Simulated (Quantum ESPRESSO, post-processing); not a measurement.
# 2H-MoSSe, 1 layer, stepped through biaxial strain, part 2 of 2

Wanted: a table for 2H-MoSSe, 1 layer against biaxial strain, and what can be fitted to it.

Quantum ESPRESSO 7.5; plane-wave DFT, PBE, GBRV ultrasoft pseudopotentials.

So far. Step 7 (Relaxing the ions, -3 %): The relaxation lowers the energy by 7 meV an atom. Step 9 (Relaxation with pw.x, 3 %): The relaxation lowers the energy by 5 meV an atom.

### 10. Ground state, 3 %

Input file m7.scf.in:

```
&control
  prefix = 'm7.scf'
  outdir = './out'
  pseudo_dir = './pseudo'
  calculation = 'scf'
  tprnfor = .true.
  tefield = .true.
  dipfield = .true.
/
&system
  ibrav = 0
  nat = 3
  ntyp = 3
  ecutwfc = 40
  ecutrho = 200
  occupations = 'smearing'
  smearing = 'fd'
  degauss = 0.002
  edir = 3
  emaxpos = 0.97
  eopreg = 0.04
  eamp = 0.0
  nbnd = 17
/
&electrons
  conv_thr = 1e-09
  mixing_beta = 0.4
  electron_maxstep = 120
  mixing_mode = 'plain'
/
ATOMIC_SPECIES
  Se  78.9710  se_pbe_v1.uspp.F.UPF
  Mo  95.9500  mo_pbe_v1.uspp.F.UPF
  S   32.0600  s_pbe_v1.4.uspp.F.UPF
CELL_PARAMETERS angstrom
  3.34707138713000 0.00000000000000 0.00000000000000
  -1.67353569305000 2.89864884952000 0.00000000000000
  0.00000000000000 0.00000000000000 18.39307137800000
ATOMIC_POSITIONS crystal
  Se  0.333333333300 0.666666666700 0.414314297600
  Mo  0.000000000000 0.000000000000 0.505193405500
  S   0.333333333300 0.666666666700 0.586575553700
K_POINTS automatic
  12 12 1 0 0 0
```

Run with:

```console
$ OMP_NUM_THREADS=1 mpirun -n 4 pw.x -nk 4 -in m7.scf.in > m7.scf.out
```

Run time: 28 s. Hardware: 4 MPI ranks of Arm Neoverse V2, shared host; peak memory 0.47 GiB.

Read from the output:

| Item | Value |
| --- | --- |
| free energy | -2819.1795 eV |
| Fermi energy | 0.1261 eV |
| dipole along the normal | -0.03914 e·Å |
| valence top, on the run's zero | -0.3446 eV |
| conduction bottom, on the run's zero | 0.6083 eV |
| gap by band count | 0.9530 eV |

### 11. Relaxing the ions, 4 %

Input file m8.relax.in:

```
&control
  prefix = 'm8.relax'
  outdir = './out'
  pseudo_dir = './pseudo'
  nstep = 40
  forc_conv_thr = 0.0003
  calculation = 'relax'
  tstress = .true.
/
&system
  ibrav = 0
  nat = 3
  ntyp = 3
  ecutwfc = 50
  ecutrho = 250
  occupations = 'smearing'
  smearing = 'fd'
  degauss = 0.002
/
&electrons
  conv_thr = 1e-09
  mixing_beta = 0.4
  electron_maxstep = 120
  mixing_mode = 'plain'
/
&ions
/
ATOMIC_SPECIES
  Se  78.9710  se_pbe_v1.uspp.F.UPF
  Mo  95.9500  mo_pbe_v1.uspp.F.UPF
  S   32.0600  s_pbe_v1.4.uspp.F.UPF
CELL_PARAMETERS angstrom
  3.37956722584000 0.00000000000000 0.00000000000000
  -1.68978361240000 2.92679107136000 0.00000000000000
  0.00000000000000 0.00000000000000 18.39307137800000
ATOMIC_POSITIONS crystal
  Se  0.333333333300 0.666666666700 0.412568617400
  Mo  0.000000000000 0.000000000000 0.505232674400
  S   0.333333333300 0.666666666700 0.588281965000
K_POINTS automatic
  12 12 1 0 0 0
```

Run with:

```console
$ OMP_NUM_THREADS=1 mpirun -n 4 pw.x -nk 4 -in m8.relax.in > m8.relax.out
```

Wall time 71 s (4 MPI ranks); peak memory 0.64 GiB; 4.7 min of CPU time.

Relaxation path:

```
step  energy less that of the first step (eV)  largest force (eV/Å)
   1                                   0.0000                0.6565
   2                                  -0.0149                0.4562
   3                                  -0.0248                0.2234
   4                                  -0.0278                0.0089
   5                                  -0.0278                0.0002
```

The atoms that moved most (Å):

```
atom     dx     dy      dz  length
 Se1  0.000  0.000   0.042   0.042
  S3  0.000  0.000  -0.041   0.041
```

The relaxed structure:

```xyz
3
Lattice="3.3796 0.0000 0.0000 -1.6898 2.9268 0.0000 0.0000 0.0000 18.3931" Properties=species:S:1:pos:R:3
Se    0.0000    1.9512    7.6304
Mo    0.0000    0.0000    9.2920
S     0.0000    1.9512   10.7791
```

The relaxation lowers the energy by 9 meV an atom.

Numbers from this step:

```
free energy  : -2819.1409 eV
Fermi energy : -0.0101 eV
```

### 12. Ground state, 4 %

Input file m8.scf.in:

```
&control
  prefix = 'm8.scf'
  outdir = './out'
  pseudo_dir = './pseudo'
  calculation = 'scf'
  tprnfor = .true.
  tefield = .true.
  dipfield = .true.
/
&system
  ibrav = 0
  nat = 3
  ntyp = 3
  ecutwfc = 40
  ecutrho = 200
  occupations = 'smearing'
  smearing = 'fd'
  degauss = 0.002
  edir = 3
  emaxpos = 0.97
  eopreg = 0.04
  eamp = 0.0
  nbnd = 17
/
&electrons
  conv_thr = 1e-09
  mixing_beta = 0.4
  electron_maxstep = 120
  mixing_mode = 'plain'
/
ATOMIC_SPECIES
  Se  78.9710  se_pbe_v1.uspp.F.UPF
  Mo  95.9500  mo_pbe_v1.uspp.F.UPF
  S   32.0600  s_pbe_v1.4.uspp.F.UPF
CELL_PARAMETERS angstrom
  3.37956722584000 0.00000000000000 0.00000000000000
  -1.68978361240000 2.92679107136000 0.00000000000000
  0.00000000000000 0.00000000000000 18.39307137800000
ATOMIC_POSITIONS crystal
  Se  0.333333333300 0.666666666700 0.414852340900
  Mo  0.000000000000 0.000000000000 0.505187804800
  S   0.333333333300 0.666666666700 0.586043111100
K_POINTS automatic
  12 12 1 0 0 0
```

Run with:

```console
$ OMP_NUM_THREADS=1 mpirun -n 4 pw.x -nk 4 -in m8.scf.in > m8.scf.out
```

It took 28 s on 4 MPI ranks; peak memory 0.42 GiB.

Read from the output:

* free energy: -2819.1261 eV
* Fermi energy: -0.0028 eV
* dipole along the normal: -0.03941 e·Å
* valence top, on the run's zero: -0.3845 eV
* conduction bottom, on the run's zero: 0.3901 eV
* gap by band count: 0.7746 eV

### 13. The series side by side

The series in one table, energies over the lowest:

| biaxial strain | energy (eV) | gap along the path (eV) | upper vacuum level over the valence top of the mesh (eV) | lower vacuum level over that top (eV) |
| --- | --- | --- | --- | --- |
| -4 % | 0.1482 | 1.529 | 5.881 | 5.09 |
| -3 % | 0.0817 | 1.587 | 5.916 | 5.133 |
| -2 % | 0.0355 | 1.64 | 5.953 | 5.179 |
| -1 % | 0.0087 | 1.68 | 5.993 | 5.228 |
| 0 % | 0.0000 | 1.562 | 6.027 | 5.269 |
| 1 % | 0.0079 | 1.347 | 5.958 | 5.21 |
| 2 % | 0.0320 | 1.143 | 5.896 | 5.157 |
| 3 % | 0.0713 | 0.9529 | 5.84 | 5.11 |
| 4 % | 0.1246 | 0.7746 | 5.791 | 5.069 |

### 14. By hand

A parabola through the energies within ±2 % has E = 84.66 eV × ε² -0.078 eV × ε; for the curvature, over A = 9.145 Å² this is 84.66 × 1/9.145 × 16.02 = 148 N/m.

### 15. Results

```json
{"C11 + C12": "148 N/m", "gap along the path, at -4 % and at 4 %": "1.53, 0.77 eV", "upper vacuum level over the valence top of the mesh, at -4 % and at 4 %": "5.88, 5.79 eV", "lower vacuum level over that top, at -4 % and at 4 %": "5.09, 5.07 eV"}
```

**Reading.** The series holds 9 members; C11 + C12: 148 N/m (PBE, GBRV ultrasoft). The energy is lowest near zero strain. From -4 % to 4 % the gap along the path goes from 1.53 to 0.77 eV by way of 1.68 at -1 %. From -4 % to 4 % the upper vacuum level over the valence top of the mesh goes from 5.88 to 5.79 eV by way of 6.03 at 0 %. From -4 % to 4 % the lower vacuum level over that top goes from 5.09 to 5.07 eV by way of 5.27 at 0 %. Semilocal gaps are too small; the 1×1 cell can't ripple over many cells under compression as a free sheet would. No spin-orbit coupling.

[Logs are printed without paths, hosts, clocks, repeated set-up lines and the standing remarks that a program may print on its own settings, such as how far it seeks lower states.]

[Hosts, paths, dates, database ids (printed as entryN), source tags and the programs' standing remarks are cut or masked in the printed files.]

[Maps of the electrostatic potential energy from the unnamed code leave out the sawtooth potential of an applied field or a dipole correction, so their vacuum need not be flat; planar profiles and work functions include it.]
